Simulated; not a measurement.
Records of electronic-structure calculations.

```xyz
11
Lattice="2.892 0.000 0.000 1.446 2.505 0.000 0.000 0.000 41.614" Properties=species:S:1:pos:R:3 subject="Slab bands of 3 layers of Bi on Ag(111)" method="plane-wave DFT, PBE, built-in PAW (and 2 further levels or steps)" program="unnamed code" settings_of_one_run="cutoff 420 eV, 18×18×1 k-mesh, Fermi-Dirac occupations, smearing width 0.05 eV, surface 3 layers of Bi on Ag(111), PAW set soft 2" cost="5 runs, 60 min in all on 4 threads of Arm Neoverse V1, shared host (the runs of this entry)" notes="The program’s warnings: vacuum density over bound and xc potential rough in thin density. In a stack or overlayer this thin such levels are confined to a layer and are no surface states in the usual sense. Levels are listed where the outer two layers of both faces together hold 0.3 more of the projected weight than an even spread would give them (0.9 at most); these levels are without spin-orbit coupling; free-electron-like surface states are only partly caught by such projections, and levels that are merely confined by the slab can pass too. The in-plane lattice is held at a typed value, so part of the relaxation answers the strain against the functional’s own lattice constant. Image-potential states are missing at this level, since the potential falls off too fast in the vacuum." work_function_upper_face="3.96 eV" work_function_lower_face="4.45 eV" largest_split_over_2k_that_stays_linear_in_k="0.0817 eV Å" level_with_weight_on_the_outer_layers_nearest_the_fermi_level_at_k="1.44 eV" level_with_weight_on_the_outer_layers_nearest_the_fermi_level_at_m="-0.0926 eV"
Ag    2.892    1.670    8.899
Ag    0.000    0.000   11.314
Ag    1.446    0.835   13.723
Ag    2.892    1.670   16.084
Ag    0.000    0.000   18.445
Ag    1.446    0.835   20.807
Ag    2.892    1.670   23.229
Ag    0.000    0.000   25.643
Bi    1.446    0.835   28.452
Bi    2.892    1.670   32.120
Bi    0.000    0.000   35.853
```

[Logs are printed without paths, hosts, clocks, repeated set-up lines and the standing remarks that a program may print on its own settings, such as how far it seeks lower states.]

[Hosts, paths, dates, database ids (printed as entryN), source tags and the programs' standing remarks are cut or masked in the printed files.]

[Maps of the electrostatic potential energy from the program leave out the sawtooth potential of an applied field or a dipole correction, so their vacuum need not be flat; planar profiles and work functions include it.]
